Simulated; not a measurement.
# Resistivity from frozen vibrations: Mo(100) with 4 thermally displaced layers, 2x2, part 2 of 2

How much do lattice vibrations at 80 K scatter the electrons of Mo? Layers with random displacements are laid between perfect leads, and the resistance is followed against their length. The measured value for the pure metal at this temperature is 0.482 µΩ cm (CRC Handbook of Chemistry and Physics, 84th ed., 2003, Electrical Resistivity of Pure Metals).

unnamed code; plane-wave DFT, PBE, PAW files; ballistic transport by layer matching (Landauer), zero bias; PAW set soft_1.

So far, open channels per spin nearest the Fermi level: step 2 (with 4 displaced layers) 6.78.

**3. With 8 displaced layers**

Each atom of 8 layers is moved at random, by amounts drawn from a normal law 0.0319 Å wide in each direction from the Debye model (450 K) at 80 K. A fresh draw is used; the growth of the resistance with length is what counts.

System of this step: Mo(100) with 8 thermally displaced layers, 2x2. The cell holds 72 atoms: 72 Mo. Cell: a = 6.294 Å, b = 6.294 Å, c = 28.323 Å, α = 90.0°, β = 90.0°, γ = 90.0°. It derives from Mo. Regions: lead, 40 atoms (40 Mo); scattering region, 32 atoms (32 Mo). The structure is stacked along c, and the current runs across the ab planes.

Input file input.yaml:

```yaml
crystal:
  lattice:
    - [6.294, 0.0, 0.0]
    - [0.0, 6.294, 0.0]
    - [0.0, 0.0, 28.323]
  atoms:
    - { symbol: Mo, position: [0.0, 0.0, 0.0277777778] }
    - { symbol: Mo, position: [0.0, 0.5, 0.0277777778] }
    - { symbol: Mo, position: [0.5, 0.0, 0.0277777778] }
    - { symbol: Mo, position: [0.5, 0.5, 0.0277777778] }
    - { symbol: Mo, position: [0.25, 0.25, 0.0833333333] }
    - { symbol: Mo, position: [0.25, 0.75, 0.0833333333] }
    - { symbol: Mo, position: [0.75, 0.25, 0.0833333333] }
    - { symbol: Mo, position: [0.75, 0.75, 0.0833333333] }
    - { symbol: Mo, position: [0.0, 0.0, 0.1388888889] }
    - { symbol: Mo, position: [0.0, 0.5, 0.1388888889] }
    - { symbol: Mo, position: [0.5, 0.0, 0.1388888889] }
    - { symbol: Mo, position: [0.5, 0.5, 0.1388888889] }
    - { symbol: Mo, position: [0.25, 0.25, 0.1944444444] }
    - { symbol: Mo, position: [0.25, 0.75, 0.1944444444] }
    - { symbol: Mo, position: [0.75, 0.25, 0.1944444444] }
    - { symbol: Mo, position: [0.75, 0.75, 0.1944444444] }
    - { symbol: Mo, position: [0.0, 0.0, 0.25] }
    - { symbol: Mo, position: [0.0, 0.5, 0.25] }
    - { symbol: Mo, position: [0.5, 0.0, 0.25] }
    - { symbol: Mo, position: [0.5, 0.5, 0.25] }
    - { symbol: Mo, position: [0.248240002, 0.2527917454, 0.305127931] }
    - { symbol: Mo, position: [0.252222284, 0.7549589273, 0.3049434274] }
    - { symbol: Mo, position: [0.7562337235, 0.258210392, 0.3067694833] }
    - { symbol: Mo, position: [0.7559001606, 0.7555525367, 0.3080919141] }
    - { symbol: Mo, position: [0.0009409216, 1.05507e-05, 0.3617896074] }
    - { symbol: Mo, position: [0.9954022583, 0.492137036, 0.3601188513] }
    - { symbol: Mo, position: [0.5018861137, 0.0023948346, 0.3593827061] }
    - { symbol: Mo, position: [0.4904649569, 0.4983995285, 0.3608995474] }
    - { symbol: Mo, position: [0.2497509206, 0.2533987753, 0.4180491063] }
    - { symbol: Mo, position: [0.2511689142, 0.7531017189, 0.4154345637] }
    - { symbol: Mo, position: [0.7440449357, 0.2511959576, 0.4174144133] }
    - { symbol: Mo, position: [0.7536766106, 0.7530007589, 0.4175488628] }
    - { symbol: Mo, position: [0.0040997579, 0.9911295541, 0.471396285] }
    - { symbol: Mo, position: [0.0023042481, 0.5030206544, 0.4705211168] }
    - { symbol: Mo, position: [0.5059386282, 0.9977784115, 0.4719607442] }
    - { symbol: Mo, position: [0.5013862081, 0.5037950316, 0.4706099642] }
    - { symbol: Mo, position: [0.2550114367, 0.2503912985, 0.5269106119] }
    - { symbol: Mo, position: [0.2486064285, 0.738934184, 0.5270492063] }
    - { symbol: Mo, position: [0.7509209184, 0.2464104289, 0.527408763] }
    - { symbol: Mo, position: [0.7492570149, 0.7502449285, 0.528925995] }
    - { symbol: Mo, position: [0.999873965, 0.9986839112, 0.5839393097] }
    - { symbol: Mo, position: [0.0105128827, 0.4982648384, 0.5839103095] }
    - { symbol: Mo, position: [0.492014887, 0.0068115685, 0.5840751404] }
    - { symbol: Mo, position: [0.506747304, 0.4997010072, 0.5821601648] }
    - { symbol: Mo, position: [0.2544858795, 0.2538147666, 0.6379134693] }
    - { symbol: Mo, position: [0.2425432597, 0.7522737332, 0.6386960727] }
    - { symbol: Mo, position: [0.763224101, 0.2468903747, 0.6382942558] }
    - { symbol: Mo, position: [0.7494392555, 0.7415706406, 0.6378886651] }
    - { symbol: Mo, position: [0.0083245932, 0.9993349012, 0.6937600067] }
    - { symbol: Mo, position: [0.993561011, 0.5029386983, 0.6951850299] }
    - { symbol: Mo, position: [0.5012983013, 0.9980296668, 0.694788175] }
    - { symbol: Mo, position: [0.5019317969, 0.4965530185, 0.6951445691] }
    - { symbol: Mo, position: [0.25, 0.25, 0.75] }
    - { symbol: Mo, position: [0.25, 0.75, 0.75] }
    - { symbol: Mo, position: [0.75, 0.25, 0.75] }
    - { symbol: Mo, position: [0.75, 0.75, 0.75] }
    - { symbol: Mo, position: [0.0, 0.0, 0.8055555556] }
    - { symbol: Mo, position: [0.0, 0.5, 0.8055555556] }
    - { symbol: Mo, position: [0.5, 0.0, 0.8055555556] }
    - { symbol: Mo, position: [0.5, 0.5, 0.8055555556] }
    - { symbol: Mo, position: [0.25, 0.25, 0.8611111111] }
    - { symbol: Mo, position: [0.25, 0.75, 0.8611111111] }
    - { symbol: Mo, position: [0.75, 0.25, 0.8611111111] }
    - { symbol: Mo, position: [0.75, 0.75, 0.8611111111] }
    - { symbol: Mo, position: [0.0, 0.0, 0.9166666667] }
    - { symbol: Mo, position: [0.0, 0.5, 0.9166666667] }
    - { symbol: Mo, position: [0.5, 0.0, 0.9166666667] }
    - { symbol: Mo, position: [0.5, 0.5, 0.9166666667] }
    - { symbol: Mo, position: [0.25, 0.25, 0.9722222222] }
    - { symbol: Mo, position: [0.25, 0.75, 0.9722222222] }
    - { symbol: Mo, position: [0.75, 0.25, 0.9722222222] }
    - { symbol: Mo, position: [0.75, 0.75, 0.9722222222] }
kpoints:
  mp_grid: { grid: [4, 4, 1] }
hamiltonian:
  xc: pbe
  pseudopotentials: { kind: paw, paw: { folder: soft_1 } }
scf:
  occupations: { method: fermi_dirac, width: 0.1 }
output:
  transmission: { leads: [[0, 4]], kmesh: [8, 8], e_range: [-0.05, 0.05], de: 0.05 }
  write_potential: true
  write_density: true
  volumetric_format: npy
```

Started as:

```sh
$ dft run input.yaml --threads 4 --pin off --max-ram 15360MiB --backend cpu --events-out ev --progress --plain --runs-dir out
```

Numbers of over 12 decimals in the logs are rounded to 6 here.

Output:

```text
[...]
Crystal: 72 atoms, lattice volume = 1122.000 Å³
Basis set: ecut = 420 eV, 21955 PW (Γ)
Bands: 605, of which v1, the nominal top of the filled ones, is band 504 counted from 1 (503 counted from 0)
Symmetry: 1 space group operations
[...]
k-points: 10 of 16 (time reversal used)
[...]
SCF iter   1: F=—  HF=-356880.222961 eV  |F-HF|=—  |Δ(HF+E_count)|=         —  Δρ=1.06e-1  dr2=1.26e2  ethr=3.10e-3  ⟨swp⟩=4.4  Hψ=22230  notcnv=0
[...]
SCF iter   8: F=-356835.894522 eV  HF=-356835.894522 eV  |F-HF|=1.35e-8  |Δ(HF+E_count)|=  4.07e-10  Δρ=8.68e-7  dr2=1.85e-8  ethr=9.92e-12  ⟨swp⟩=6.7  Hψ=13767  notcnv=0
SCF 1 converged in 8 iterations: F = -356835.894522 eV  dr2 = 1.85e-8
[...]
transmission: 192 of 1904 steps passed
transmission: 381 of 1904 steps passed
[...]
transmission: 1904 of 1904 steps passed
SCF converged after 8 iterations
Free energy (F): -356835.894522 eV
[...]
Internal energy: -356834.248403 eV  (E = F + TS)
E sigma→0 (E₀):  -356835.071463 eV
Entropy (-TS):   -1.646118 eV (-22.863 meV/atom)
Fermi energy:    21.108597 eV
[...]
--- Band table (eV; the first three rows and the last of 10) ---
  k-point 0: bands = [... 500 lower, 20.9381, 20.9537, 20.9562, 20.9723, 20.9917, 21.0009, 21.0182, 21.0252, ... 97 higher]
  k-point 1: bands = [... 500 lower, 21.0476, 21.0628, 21.0996, 21.1194, 21.1253, 21.1412, 21.1552, 21.1645, ... 97 higher]
  k-point 2: bands = [... 500 lower, 21.0119, 21.0231, 21.0307, 21.0400, 21.2019, 21.2142, 21.3099, 21.3219, ... 97 higher]
  k-point 9: bands = [... 500 lower, 20.3666, 20.3706, 20.3943, 20.3963, 21.4420, 21.4464, 21.4559, 21.4732, ... 97 higher]
--- Transmission ---
  basis      : 349 plane waves across, 56 finite elements along
  points     : 34, standing for a mesh of 8 x 8
[...]
channels       : 6.593750e0 a spin
[...]
slowest decay  : 0.0396 /Å at (0.5000, 0.3750)
  junction   : crystal 0 to crystal 0, 0.70 to 27.45 Å
    transmission   : 6.122005e0 a spin
[...]
```

The job ended after 22 min (4 threads of Arm Neoverse V1, shared host; peak memory 8 GiB; 83 min of CPU time).

Numbers from this step:

```
free energy                                    : -356835.8945 eV
energy at zero smearing                        : -356835.0715 eV
Fermi energy                                   : 21.11 eV
transmission per spin nearest the Fermi level  : 6.122
open channels per spin nearest the Fermi level : 6.594
step of the lead's potential                   : 2.3 meV
```

Per spin. The transmission, zone mean by energy, zero at the Fermi level:

```
energy (eV)  transmission, zone mean
    -0.0500                     6.11
     0.0000                     6.12
     0.0500                     6.10
```

Over the solved energies the transmission per spin lies between 6.10 and 6.12, out of 6.59 channels of the lead on average (up to 6.66).

**4. With 12 displaced layers**

Each atom of 12 layers is moved at random, by amounts drawn from a normal law 0.0319 Å wide in each direction from the Debye model (450 K) at 80 K. A fresh draw is used; the growth of the resistance with length is what counts.

System of this step: Mo(100) with 12 thermally displaced layers, 2x2. The cell holds 88 atoms: 88 Mo. Cell: a = 6.294 Å, b = 6.294 Å, c = 34.617 Å, α = 90.0°, β = 90.0°, γ = 90.0°. It derives from Mo. Regions: lead, 40 atoms (40 Mo); scattering region, 48 atoms (48 Mo). The structure is stacked along c, and the current runs across the ab planes.

Input file input.yaml:

```yaml
crystal:
  lattice:
    - [6.294, 0.0, 0.0]
    - [0.0, 6.294, 0.0]
    - [0.0, 0.0, 34.617]
  atoms:
    - { symbol: Mo, position: [0.0, 0.0, 0.0227272727] }
    - { symbol: Mo, position: [0.0, 0.5, 0.0227272727] }
    - { symbol: Mo, position: [0.5, 0.0, 0.0227272727] }
    - { symbol: Mo, position: [0.5, 0.5, 0.0227272727] }
    - { symbol: Mo, position: [0.25, 0.25, 0.0681818182] }
    - { symbol: Mo, position: [0.25, 0.75, 0.0681818182] }
    - { symbol: Mo, position: [0.75, 0.25, 0.0681818182] }
    - { symbol: Mo, position: [0.75, 0.75, 0.0681818182] }
    - { symbol: Mo, position: [0.0, 0.0, 0.1136363636] }
    - { symbol: Mo, position: [0.0, 0.5, 0.1136363636] }
    - { symbol: Mo, position: [0.5, 0.0, 0.1136363636] }
    - { symbol: Mo, position: [0.5, 0.5, 0.1136363636] }
    - { symbol: Mo, position: [0.25, 0.25, 0.1590909091] }
    - { symbol: Mo, position: [0.25, 0.75, 0.1590909091] }
    - { symbol: Mo, position: [0.75, 0.25, 0.1590909091] }
    - { symbol: Mo, position: [0.75, 0.75, 0.1590909091] }
    - { symbol: Mo, position: [0.0, 0.0, 0.2045454545] }
    - { symbol: Mo, position: [0.0, 0.5, 0.2045454545] }
    - { symbol: Mo, position: [0.5, 0.0, 0.2045454545] }
    - { symbol: Mo, position: [0.5, 0.5, 0.2045454545] }
    - { symbol: Mo, position: [0.2392909999, 0.2434743019, 0.2497202578] }
    - { symbol: Mo, position: [0.2494507229, 0.7441058507, 0.2503025739] }
    - { symbol: Mo, position: [0.7553440085, 0.2522834398, 0.2502066691] }
    - { symbol: Mo, position: [0.7541929592, 0.7520475154, 0.2489484867] }
    - { symbol: Mo, position: [0.9989745217, 0.0065373521, 0.2944075409] }
    - { symbol: Mo, position: [0.0003153782, 0.4980300589, 0.2946279667] }
    - { symbol: Mo, position: [0.4948791344, 0.0005114201, 0.2957448108] }
    - { symbol: Mo, position: [0.5015644092, 0.4926793952, 0.2951887724] }
    - { symbol: Mo, position: [0.2517502059, 0.2547932181, 0.3415281046] }
    - { symbol: Mo, position: [0.2542100797, 0.7555542595, 0.3416674742] }
    - { symbol: Mo, position: [0.7458730293, 0.2502938318, 0.3402526787] }
    - { symbol: Mo, position: [0.737943775, 0.7414904908, 0.342831847] }
    - { symbol: Mo, position: [0.9943436871, 0.9886493413, 0.3858253082] }
    - { symbol: Mo, position: [0.0076964834, 0.4997724014, 0.3867392588] }
    - { symbol: Mo, position: [0.4986315186, 0.9995786527, 0.3875295291] }
    - { symbol: Mo, position: [0.5040297122, 0.4995633511, 0.3871843327] }
    - { symbol: Mo, position: [0.2554394931, 0.2488904711, 0.4320666895] }
    - { symbol: Mo, position: [0.2512865062, 0.7466167476, 0.4328775149] }
    - { symbol: Mo, position: [0.7491543003, 0.2468639338, 0.4302756866] }
    - { symbol: Mo, position: [0.7435938971, 0.7577224628, 0.4307688044] }
    - { symbol: Mo, position: [0.0021746227, 0.9981413214, 0.4777433816] }
    - { symbol: Mo, position: [0.003049132, 0.4960700548, 0.4770040786] }
    - { symbol: Mo, position: [0.5005029909, 0.0005798985, 0.4772464853] }
    - { symbol: Mo, position: [0.4984140833, 0.5031863865, 0.478485061] }
    - { symbol: Mo, position: [0.2527363087, 0.2462530404, 0.5230917258] }
    - { symbol: Mo, position: [0.25030934, 0.7523369971, 0.5244253683] }
    - { symbol: Mo, position: [0.7489168604, 0.2499417712, 0.5219111716] }
    - { symbol: Mo, position: [0.7485371963, 0.7471186738, 0.5241998463] }
    - { symbol: Mo, position: [0.0015388721, 0.9971046628, 0.5699578083] }
    - { symbol: Mo, position: [0.9932762832, 0.5043601405, 0.5691172255] }
    - { symbol: Mo, position: [0.5029056048, 0.9986779159, 0.5680627159] }
    - { symbol: Mo, position: [0.4982612609, 0.5039795045, 0.566038149] }
    - { symbol: Mo, position: [0.2474118338, 0.2507692182, 0.6131014269] }
    - { symbol: Mo, position: [0.2407984375, 0.7487706782, 0.6129412663] }
    - { symbol: Mo, position: [0.7540513572, 0.2570743625, 0.613700225] }
    - { symbol: Mo, position: [0.7402084759, 0.7490067802, 0.6127857455] }
    - { symbol: Mo, position: [0.0034527065, 0.0085630116, 0.6593830864] }
    - { symbol: Mo, position: [0.0103034588, 0.5076674446, 0.6597320334] }
    - { symbol: Mo, position: [0.4956449898, 0.0010574962, 0.6578582454] }
    - { symbol: Mo, position: [0.50582667, 0.5012085852, 0.6604705489] }
    - { symbol: Mo, position: [0.2521274303, 0.2408658347, 0.7052704746] }
    - { symbol: Mo, position: [0.2554395802, 0.7591591575, 0.703785338] }
    - { symbol: Mo, position: [0.7460732303, 0.251072788, 0.7037091965] }
    - { symbol: Mo, position: [0.7437643467, 0.7451774792, 0.707058007] }
    - { symbol: Mo, position: [0.9974717312, 0.9954891763, 0.7496945965] }
    - { symbol: Mo, position: [0.000569885, 0.5070738863, 0.7509665504] }
    - { symbol: Mo, position: [0.5045165936, 0.0007450265, 0.750238467] }
    - { symbol: Mo, position: [0.4972854915, 0.4928909754, 0.7519691755] }
    - { symbol: Mo, position: [0.25, 0.25, 0.7954545455] }
    - { symbol: Mo, position: [0.25, 0.75, 0.7954545455] }
    - { symbol: Mo, position: [0.75, 0.25, 0.7954545455] }
    - { symbol: Mo, position: [0.75, 0.75, 0.7954545455] }
    - { symbol: Mo, position: [0.0, 0.0, 0.8409090909] }
    - { symbol: Mo, position: [0.0, 0.5, 0.8409090909] }
    - { symbol: Mo, position: [0.5, 0.0, 0.8409090909] }
    - { symbol: Mo, position: [0.5, 0.5, 0.8409090909] }
    - { symbol: Mo, position: [0.25, 0.25, 0.8863636364] }
    - { symbol: Mo, position: [0.25, 0.75, 0.8863636364] }
    - { symbol: Mo, position: [0.75, 0.25, 0.8863636364] }
    - { symbol: Mo, position: [0.75, 0.75, 0.8863636364] }
    - { symbol: Mo, position: [0.0, 0.0, 0.9318181818] }
    - { symbol: Mo, position: [0.0, 0.5, 0.9318181818] }
    - { symbol: Mo, position: [0.5, 0.0, 0.9318181818] }
    - { symbol: Mo, position: [0.5, 0.5, 0.9318181818] }
    - { symbol: Mo, position: [0.25, 0.25, 0.9772727273] }
    - { symbol: Mo, position: [0.25, 0.75, 0.9772727273] }
    - { symbol: Mo, position: [0.75, 0.25, 0.9772727273] }
    - { symbol: Mo, position: [0.75, 0.75, 0.9772727273] }
kpoints:
  mp_grid: { grid: [4, 4, 1] }
hamiltonian:
  xc: pbe
  pseudopotentials: { kind: paw, paw: { folder: soft_1 } }
scf:
  occupations: { method: fermi_dirac, width: 0.1 }
output:
  transmission: { leads: [[0, 4]], kmesh: [8, 8], e_range: [-0.05, 0.05], de: 0.05 }
  write_potential: true
  write_density: true
  volumetric_format: npy
```

Output:

```text
[...]
Crystal: 88 atoms, lattice volume = 1371.333 Å³
Basis set: ecut = 420 eV, 26839 PW (Γ)
Bands: 740, of which v1, the nominal top of the filled ones, is band 616 counted from 1 (615 counted from 0)
Symmetry: 1 space group operations
[...]
k-points: 10 of 16 (time reversal used)
[...]
SCF iter   1: F=—  HF=-436186.438250 eV  |F-HF|=—  |Δ(HF+E_count)|=         —  Δρ=1.06e-1  dr2=1.55e2  ethr=3.10e-3  ⟨swp⟩=4.4  Hψ=27270  notcnv=0
[...]
SCF iter   8: F=-436132.083370 eV  HF=-436132.083370 eV  |F-HF|=2.73e-8  |Δ(HF+E_count)|=   1.22e-9  Δρ=9.18e-7  dr2=3.36e-8  ethr=8.12e-12  ⟨swp⟩=6.2  Hψ=16724  notcnv=0
SCF 1 converged in 8 iterations: F = -436132.083370 eV  dr2 = 3.36e-8
[...]
transmission: 228 of 2278 steps passed
transmission: 456 of 2278 steps passed
[...]
transmission: 2278 of 2278 steps passed
SCF converged after 8 iterations
Free energy (F): -436132.083370 eV
[...]
Internal energy: -436129.913034 eV  (E = F + TS)
E sigma→0 (E₀):  -436130.998202 eV
Entropy (-TS):   -2.170337 eV (-24.663 meV/atom)
Fermi energy:    21.134243 eV
[...]
--- Band table (eV; the first three rows and the last of 10) ---
  k-point 0: bands = [... 612 lower, 21.1109, 21.1184, 21.1263, 21.1294, 21.1303, 21.1467, 21.3141, 21.3159, ... 120 higher]
  k-point 1: bands = [... 612 lower, 21.0824, 21.0905, 21.0954, 21.1035, 21.1097, 21.1217, 21.1358, 21.1513, ... 120 higher]
  k-point 2: bands = [... 612 lower, 21.0543, 21.0855, 21.0926, 21.1067, 21.2126, 21.2253, 21.3111, 21.3530, ... 120 higher]
  k-point 9: bands = [... 612 lower, 20.3625, 20.3698, 20.3906, 20.3996, 21.4363, 21.4499, 21.4666, 21.4683, ... 120 higher]
--- Transmission ---
  basis      : 349 plane waves across, 67 finite elements along
  points     : 34, standing for a mesh of 8 x 8
[...]
channels       : 6.593750e0 a spin
[...]
slowest decay  : 0.0446 /Å at (0.3750, 0.5000)
  junction   : crystal 0 to crystal 0, 0.70 to 33.74 Å
    transmission   : 5.749065e0 a spin
[...]
```

The job ended after 31 min (4 threads; peak memory 8.2 GiB).

Numbers from this step:

* free energy: -436132.0834 eV
* energy at zero smearing: -436130.9982 eV
* Fermi energy: 21.13 eV
* transmission per spin nearest the Fermi level: 5.749
* step of the lead's potential: 2.4 meV

Per spin. Transmission, zone mean against energy, zero at the Fermi level:

```
energy (eV)  transmission, zone mean
    -0.0500                     5.70
     0.0000                     5.75
     0.0500                     5.91
```

Over the solved energies the transmission per spin lies between 5.70 and 5.91, out of 6.64 channels of the lead on average (up to 6.78).

**5. The fit**

This step: plane-wave DFT, PBE, PAW files; ballistic transport by layer matching (Landauer), zero bias; resistivity from the slope of the area resistance; PAW set soft_1.

Numbers from this step:

```
resistivity           : 6.738 µΩ cm
intercept             : -0.01728 fΩ m²
scatter about the fit : 0.004385 fΩ m²
```

Resistance, by row:

```
run  length (Å)      T  channels N  RA (fΩ m²)
 n4       6.294  6.508        6.75     0.02823
 n8       12.59   6.11       6.594     0.06133
n12       18.88  5.787       6.635       0.113
```

Area resistance against length of the displaced region:

```
length of the displaced region (Å)  area resistance (fΩ m²)
                              6.29                   0.0282
                             12.59                   0.0613
                             18.88                    0.113
```

The area resistance goes from 0.028 to 0.11 fΩ m² between 6.3 and 18.9 Å, a slope of 6.7 µΩ cm.

By hand from the end points: (0.1130 − 0.02823) fΩ m² / (18.88 − 6.29) Å = 6.7 µΩ cm, since 1 fΩ m² per Å is 1000 µΩ cm.

**6. Results**

| Item | Value |
| --- | --- |
| resistivity from the slope | 6.74 µΩ cm |
| area resistance over 6.29 Å | 0.0282 fΩ m² |
| area resistance over 12.6 Å | 0.0613 fΩ m² |
| area resistance over 18.9 Å | 0.113 fΩ m² |

The slope gives 6.7 µΩ cm. The points scatter by 0.0044 fΩ m² about the line, with one random draw a length in a 2x2 cell, so the slope is a rough value. The mean square of the displacements drawn is 0.78, 0.91 and 1.0 of the nominal one at the three lengths; with each resistance scaled back by that, the slope is 5.9 µΩ cm, the value used below. The lead's own channel count moves between the runs (6.75, 6.59 and 6.64), which shifts RA and the slope too. Read with a model of isotropic scattering on a spherical Fermi surface and the lead's 1.3×10¹⁵ S/m², this slope means a mean free path near 112 Å; over these lengths the model's slope is 1.16 times its bulk resistivity, which would be 5.1 µΩ cm. This far under the Debye temperature the model doesn't describe a real metal: frozen displacements count zero-point motion as scattering and turn electrons through all angles, while in the metal the short-wave phonons freeze out. The measured value is 0.482 µΩ cm (CRC Handbook of Chemistry and Physics, 84th ed., 2003, Electrical Resistivity of Pure Metals); the scaled slope is 12 times that and the corrected value 10: clearly high.

[Logs are printed without paths, hosts, clocks, repeated set-up lines and the standing remarks that a program may print on its own settings, such as how far it seeks lower states.]

[Hosts, paths, dates, database ids (printed as entryN), source tags and the programs' standing remarks are cut or masked in the printed files.]
